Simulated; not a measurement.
## Current across vacuum gaps: Ta(110) / 4.0 Å vacuum / Ta(110) and others

The cell holds 22 atoms: 22 Ta. Its edges and angles: a = 2.860 Å, b = 2.860 Å, c = 64.705 Å, α = 90.0°, β = 90.0°, γ = 109.5°. It derives from Ta. Regions: left lead, 11 atoms (11 Ta); right lead, 11 atoms (11 Ta). Vacuum lies along c.

- method: plane-wave DFT, PBE, PAW files; density and current solved under bias between two reservoirs (Landauer), atoms on ideal sites (and 2 further levels or steps)
- program: unnamed code
- settings of one run: cutoff 420 eV, 7×7×1 k-mesh, Fermi-Dirac occupations, smearing width 0.1 eV, left face Ta(110), right face Ta(110), gap 4 A, plane to plane
- cost: 2 runs, 35 min in all on 4 threads of Arm Neoverse V1, shared host (the runs of this entry)
- notes: The program’s warnings: xc potential rough in thin density. That is far under a work function; overlap of the surface potentials can’t be assumed to explain it, and resonant states of the two faces may carry the current. Spin-orbit coupling is left out, which matters for Ta.
- I/V at 0.4 V, gap 4 Å: 0.4344 G0 per cell
- I/V at 0.4 V, gap 5.5 Å: 0.1486 G0 per cell
- decay constant β between the two widest gaps: 0.715 Å⁻¹
- apparent barrier ħ²β²/8m from the widest gaps: 0.487 eV

Between the two widest gaps the current (at 0.4 V) falls by a factor of 2.0 per ångström (β = 0.72 Å⁻¹), an apparent barrier of 0.49 eV. The gaps are counted from plane to plane of nuclei.

[Hosts, paths, dates, database ids (printed as entryN), source tags and the programs' standing remarks are cut or masked in the printed files.]
